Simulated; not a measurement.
# Barriers and T(E) in SiC/TaC, part 2 of 5

Aim: where the metal's Fermi level sits in the semiconductor's gap in SiC/TaC, and what the stack passes. The semiconductor is SiC zinc blende(111), undoped, with its far face capped by hydrogen, and the metal is TaC rock salt(111), in direct contact. After relaxation the nearest pair at the metal is C–Si at 2.35 Å, at a slant. The common net has a side of 3.097 Å, which strains the semiconductor by +0.0 % and the metal by -2.2 %, against typed lattice constants near PBE's. The first steps treat the bulk crystals alone.

PBE DFT, plane waves, PAW files (the session's first sound run).

So far. Step 3 (Layer spacing of the electrode, electrode TaC rock …): Little changed from the start: no atom moved by 0.005 Å and no cell edge by 0.1 %.

### 4. Relaxing the interfaces

System of this step: SiC/TaC. The cell holds 18 atoms: 9 C, 6 Si, 2 Ta and 1 H. Cell: a = 3.097 Å, b = 3.097 Å, c = 35.654 Å, α = 90.0°, β = 90.0°, γ = 120.0°. Vacuum lies along c.

The bonds at the contact set its dipole, and with it the barrier heights, so the interface is relaxed first in a short slab. The dipole correction removes the field between the unlike outer faces.

Input file input.yaml:

```yaml
crystal:
  lattice:
    - [3.097, 0.0, 0.0]
    - [-1.5485, 2.6820806755, 0.0]
    - [0.0, 0.0, 35.6539356744]
  atoms:
    - { symbol: C, position: [0.0, 0.0, 0.2243791561] }
    - { symbol: Si, position: [0.33333333, 0.66666667, 0.2421111899] }
    - { symbol: C, position: [0.33333333, 0.66666667, 0.2953072913] }
    - { symbol: Si, position: [0.66666667, 0.33333333, 0.313039325] }
    - { symbol: C, position: [0.66666667, 0.33333333, 0.3662354264] }
    - { symbol: Si, position: [0.0, 0.0, 0.3839674601] }
    - { symbol: C, position: [0.0, 0.0, 0.4378184576] }
    - { symbol: Si, position: [0.33333333, 0.66666667, 0.4555504914] }
    - { symbol: C, position: [0.33333333, 0.66666667, 0.5087465927] }
    - { symbol: Si, position: [0.66666667, 0.33333333, 0.5264786265] }
    - { symbol: C, position: [0.66666667, 0.33333333, 0.5796747278] }
    - { symbol: Si, position: [0.0, 0.0, 0.5974067616] }
    - { symbol: C, position: [0.33333333, 0.66666667, 0.6282588956] }
    - { symbol: Ta, position: [0.66666667, 0.33333333, 0.6650993826] }
    - { symbol: C, position: [0.0, 0.0, 0.7019398697] }
    - { symbol: Ta, position: [0.33333333, 0.66666667, 0.7387803568] }
    - { symbol: C, position: [0.66666667, 0.33333333, 0.7756208439] }
    - { symbol: H, position: [0.0, 0.0, 0.1935270222] }
kpoints:
  mp_grid: { grid: [8, 8, 1] }
scf:
  occupations: { method: fermi_dirac, width: 0.1 }
  max_iter: 150
hamiltonian:
  xc: pbe
efield:
  axis: 3
  dipole_correction: true
relax:
  f_tol: 0.04
  max_steps: 60
output:
  forces: true
```

On the command line:

```console
$ dft run input.yaml --threads 4 --pin off --max-ram 12288MiB --backend cpu --events-out ev --progress --plain --runs-dir out
```

Numbers of over 12 decimals in the logs are rounded to 6 here.

The program printed:

```text
[...]
Crystal: 18 atoms, lattice volume = 296.156 Å³
Basis set: ecut = 420 eV, 5759 PW (Γ), exchange–correlation on 48×48×480 points (8 copies of the dense FFT grid, shifted against one another)
Bands: 62, of which v1, the nominal top of the filled ones, is band 44 counted from 1 (43 counted from 0)
Symmetry: 6 space group operations
[...]
k-points: 10 of 64 (time reversal used)
[...]
SCF iter   1: F=—  HF=-25951.957501 eV  |F-HF|=—  |Δ(HF+E_count)|=         —  Δρ=7.93e-3  dr2=2.50e0  ethr=1.77e-3  p=-0.165 e·Å  D=-1.01e-1 V/Å  ΔV_dip=3.59 eV  dr2_dipole=3.27e-2  V_vac-E_F(+/−)=6.26/2.67 eV  ⟨swp⟩=10.7  Hψ=3842  notcnv=0  defer=26
efield: sawtooth ramp at fractional position 0.9346 (placed from the atoms, in the widest stretch of the axis that holds none; the zero of the levels goes with the place), width 0.1000; the density the first Hamiltonian is built on has a dipole p = -0.165 e·Å; the dipole correction subtracts the counter field D = -1.01e-1 V/Å, which shifts the + side's vacuum level by +3.59 eV against the − side's; the planar-averaged density in the ramp window peaks in size at 2.3e-4 e/Å³
[...]
SCF iter   2: F=—  HF=-25956.070206 eV  |F-HF|=—  |Δ(HF+E_count)|=    4.11e0  Δρ=4.89e-2  dr2=3.68e2  ethr=1.77e-3  p=0.102 e·Å  D=6.22e-2 V/Å  ΔV_dip=-2.22 eV  dr2_dipole=4.05e2  V_vac-E_F(+/−)=5.79/8.00 eV  ⟨swp⟩=3.7  Hψ=1031  notcnv=0  defer=62  recentre
[...]
SCF iter  19: F=-25951.831095 eV  HF=-25951.831096 eV  |F-HF|=9.64e-7  |Δ(HF+E_count)|=   4.71e-6  Δρ=3.62e-6  dr2=5.50e-7  ethr=4.60e-8  p=-0.131 e·Å  D=-7.99e-2 V/Å  ΔV_dip=2.85 eV  dr2_dipole=4.49e-7  V_vac-E_F(+/−)=6.68/3.84 eV  ⟨swp⟩=4.2  Hψ=1606  notcnv=0
SCF 1 converged in 19 iterations: F = -25951.831095 eV  dr2 = 5.50e-7
[...]
relax step   1: F+E_penalty+E_count = -25951.83109483 eV  Δ(F+E_penalty+E_count) = +0.000e0 eV  max|allowed force component| = 3.504e0 eV/Å  Δτ_max = 0.0000 Å  (19 SCF iters, dr2 threshold 4.00e-5 eV, accepted)
[...]
SCF iter   1: F=—  HF=-25953.560220 eV  |F-HF|=—  |Δ(HF+E_count)|=         —  Δρ=2.32e-2  dr2=1.25e1  ethr=3.10e-3  p=-0.131 e·Å  D=-7.99e-2 V/Å  ΔV_dip=2.85 eV  dr2_dipole=3.12e0  V_vac-E_F(+/−)=6.90/4.05 eV  ⟨swp⟩=5.4  Hψ=1974  notcnv=0  defer=57
efield: sawtooth ramp at fractional position 0.9346 (handed on by an earlier solve), width 0.1000; the density the first Hamiltonian is built on has a dipole p = -0.131 e·Å; the dipole correction subtracts the counter field D = -7.99e-2 V/Å, which shifts the + side's vacuum level by +2.85 eV against the − side's; the planar-averaged density in the ramp window peaks in size at 2.4e-6 e/Å³
[...]
SCF iter   2: F=—  HF=-25953.541214 eV  |F-HF|=—  |Δ(HF+E_count)|=   1.90e-2  Δρ=2.06e-2  dr2=1.58e1  ethr=3.10e-3  p=-0.206 e·Å  D=-1.26e-1 V/Å  ΔV_dip=4.50 eV  dr2_dipole=3.72e0  V_vac-E_F(+/−)=7.51/3.01 eV  ⟨swp⟩=3.3  Hψ=1172  notcnv=0  defer=83
[...]
SCF iter  15: F=-25953.013549 eV  HF=-25953.013575 eV  |F-HF|=2.62e-5  |Δ(HF+E_count)|=   1.28e-5  Δρ=1.81e-5  dr2=1.69e-5  ethr=1.15e-7  p=-0.147 e·Å  D=-8.97e-2 V/Å  ΔV_dip=3.20 eV  dr2_dipole=1.01e-5  V_vac-E_F(+/−)=6.98/3.78 eV  ⟨swp⟩=3.3  Hψ=2026  notcnv=0
SCF 2 converged in 15 iterations: F = -25953.013549 eV  dr2 = 1.69e-5
relax step   2: F+E_penalty+E_count = -25953.01354915 eV  Δ(F+E_penalty+E_count) = -1.182e0 eV  max|allowed force component| = 1.464e0 eV/Å  Δτ_max = 0.1920 Å  (15 SCF iters, dr2 threshold 1.00e-4 eV, accepted)
SCF iter   1: F=—  HF=-25953.531935 eV  |F-HF|=—  |Δ(HF+E_count)|=         —  Δρ=1.99e-2  dr2=3.61e0  ethr=3.10e-3  p=-0.147 e·Å  D=-8.97e-2 V/Å  ΔV_dip=3.20 eV  dr2_dipole=6.36e-1  V_vac-E_F(+/−)=7.06/3.86 eV  ⟨swp⟩=5.4  Hψ=1971  notcnv=0  defer=61
[...]
SCF iter   8: F=-25953.191473 eV  HF=-25953.191475 eV  |F-HF|=1.85e-6  |Δ(HF+E_count)|=   1.10e-5  Δρ=4.75e-5  dr2=1.05e-5  ethr=9.24e-8  p=-0.151 e·Å  D=-9.22e-2 V/Å  ΔV_dip=3.29 eV  dr2_dipole=2.19e-7  V_vac-E_F(+/−)=7.04/3.76 eV  ⟨swp⟩=4.7  Hψ=1832  notcnv=0
SCF 3 converged in 8 iterations: F = -25953.191473 eV  dr2 = 1.05e-5
relax step   3: F+E_penalty+E_count = -25953.19147285 eV  Δ(F+E_penalty+E_count) = -1.779e-1 eV  max|allowed force component| = 6.466e-1 eV/Å  Δτ_max = 0.2000 Å  (8 SCF iters, dr2 threshold 1.00e-4 eV, accepted)
[...]
relax step   4: F+E_penalty+E_count = -25953.20946033 eV  Δ(F+E_penalty+E_count) = -1.799e-2 eV  max|allowed force component| = 1.489e-1 eV/Å  Δτ_max = 0.0391 Å  (6 SCF iters, dr2 threshold 7.30e-5 eV, accepted)
[...]
relax step   5: F+E_penalty+E_count = -25953.21093355 eV  Δ(F+E_penalty+E_count) = -1.473e-3 eV  max|allowed force component| = 5.024e-2 eV/Å  Δτ_max = 0.0126 Å  (8 SCF iters, accepted)
SCF iter   1: F=—  HF=-25953.211373 eV  |F-HF|=—  |Δ(HF+E_count)|=         —  Δρ=2.52e-4  dr2=8.15e-4  ethr=3.89e-6  p=-0.149 e·Å  D=-9.10e-2 V/Å  ΔV_dip=3.25 eV  dr2_dipole=8.56e-6  V_vac-E_F(+/−)=7.04/3.79 eV  ⟨swp⟩=2.4  Hψ=1066  notcnv=0  defer=96
[...]
SCF iter   7: F=-25953.211095 eV  HF=-25953.211095 eV  |F-HF|=5.14e-8  |Δ(HF+E_count)|=   1.07e-7  Δρ=2.38e-6  dr2=6.33e-8  ethr=1.15e-10  p=-0.150 e·Å  D=-9.14e-2 V/Å  ΔV_dip=3.26 eV  dr2_dipole=3.81e-8  V_vac-E_F(+/−)=7.04/3.78 eV  ⟨swp⟩=4.4  Hψ=2555  notcnv=0
SCF 6 converged in 7 iterations: F = -25953.211095 eV  dr2 = 6.33e-8
relax step   6: F+E_penalty+E_count = -25953.21109532 eV  Δ(F+E_penalty+E_count) = -1.618e-4 eV  max|allowed force component| = 1.363e-2 eV/Å  Δτ_max = 0.0024 Å  (7 SCF iters, accepted)
SCF converged after 7 iterations
Free energy (F): -25953.211095 eV
[...]
Internal energy: -25953.107938 eV  (E = F + TS)
E sigma→0 (E₀):  -25953.159517 eV
Entropy (-TS):   -0.103157 eV (-5.731 meV/atom)
Fermi energy:    4.981463 eV
Dipole field:    D = -0.091570 V/Å  (p = -0.149870 e·Å, saw-weighted, corrected)
Work function:   Φ+ = 7.0455 eV   Φ− = 3.7806 eV
Levels:          The Fermi level and band energies are counted from a zero that moves with the ramp; work functions are not
[...]
--- Forces (eV/Å), atoms counted from 1 ---
  atom   1  C     -0.00000000    -0.00000000     0.00083433
  atom   2  Si     0.00000000     0.00000000    -0.00012545
  atom   3  C     -0.00000000    -0.00000000    -0.00135495
  atom   4  Si     0.00000000     0.00000000     0.00231946
  atom   5  C     -0.00000000    -0.00000000    -0.00944532
  atom   6  Si     0.00000000     0.00000000     0.01363206
  atom   7  C     -0.00000000    -0.00000000    -0.00849029
  atom   8  Si     0.00000000     0.00000000     0.00609458
  atom   9  C     -0.00000000    -0.00000000    -0.00197836
  atom  10  Si     0.00000000     0.00000000    -0.00151990
  atom  11  C     -0.00000000    -0.00000000     0.00007321
  atom  12  Si     0.00000000     0.00000000     0.00105870
  atom  13  C      0.00000000     0.00000000     0.00543728
  atom  14  Ta     0.00000000     0.00000000    -0.00141896
  atom  15  C     -0.00000000    -0.00000000    -0.00140077
  atom  16  Ta    -0.00000000    -0.00000000     0.00009435
  atom  17  C     -0.00000000    -0.00000000    -0.00256070
  atom  18  H      0.00000000     0.00000000    -0.00118658
  max |Σ_I F_I| component: 6.27e-5 eV/Å
--- Relaxed structure (6 steps of the walk, 6 accepted, 0 SCFs on fresh bases) ---
  F+E_penalty+E_count = -25953.21109532 eV   max|allowed force component| = 1.363e-2 eV/Å
  atoms:
    - { symbol: C, position: [0, 0, 0.222179] }
    - { symbol: Si, position: [0.333333, 0.666667, 0.238915] }
    - { symbol: C, position: [0.333333, 0.666667, 0.292063] }
    - { symbol: Si, position: [0.666667, 0.333333, 0.309859] }
    - { symbol: C, position: [0.666667, 0.333333, 0.363013] }
    - { symbol: Si, position: [0, 0, 0.380788] }
    - { symbol: C, position: [0, 0, 0.433931] }
    - { symbol: Si, position: [0.333333, 0.666667, 0.451746] }
    - { symbol: C, position: [0.333333, 0.666667, 0.504859] }
    - { symbol: Si, position: [0.666667, 0.333333, 0.522851] }
    - { symbol: C, position: [0.666667, 0.333333, 0.575833] }
    - { symbol: Si, position: [0, 0, 0.596305] }
    - { symbol: C, position: [0.333333, 0.666667, 0.638963] }
    - { symbol: Ta, position: [0.666667, 0.333333, 0.673417] }
    - { symbol: C, position: [0, 0, 0.709473] }
    - { symbol: Ta, position: [0.333333, 0.666667, 0.749369] }
    - { symbol: C, position: [0.666667, 0.333333, 0.779220] }
    - { symbol: H, position: [0, 0, 0.191160] }
```

Wall time 26 s (4 threads of Arm Neoverse V2, shared host); peak memory 0.77 GiB.

The steps of the relaxation:

```
step  energy less that of the first step (eV)  largest force component (eV/Å)
   1                                   0.0000                          3.5039
   2                                  -1.1825                          1.4636
   3                                  -1.3604                          0.6466
   4                                  -1.3784                          0.1489
   5                                  -1.3798                          0.0502
   6                                  -1.3800                          0.0136
```

The run keeps the 6 symmetry operations that it works with, so distortions that break them were not tested.

The atoms that moved most (Å):

```
atom     dx     dy      dz  length
 C13  0.000  0.000   0.382   0.382
Ta16  0.000  0.000   0.378   0.378
Ta14  0.000  0.000   0.297   0.297
 C15  0.000  0.000   0.269   0.269
  C7  0.000  0.000  -0.139   0.139
  C9  0.000  0.000  -0.139   0.139
 C11  0.000  0.000  -0.137   0.137
 Si8  0.000  0.000  -0.136   0.136
```

This step gave:

```
free energy               : -25953.2111 eV
Fermi energy              : 4.981 eV
work function, upper face : 7.045 eV
work function, lower face : 3.781 eV
dipole moment             : -0.1499 e·Å
dipole field              : -0.09157 V/Å
```

The largest force component on a free atom ends at 0.014 eV/Å. The work functions of the outer faces are 3.78 and 7.05 eV.

[end of part 2 of 5]

[Logs are printed without paths, hosts, clocks, repeated set-up lines and the standing remarks that a program may print on its own settings, such as how far it seeks lower states.]

[Hosts, paths, dates, database ids (printed as entryN), source tags and the programs' standing remarks are cut or masked in the printed files.]
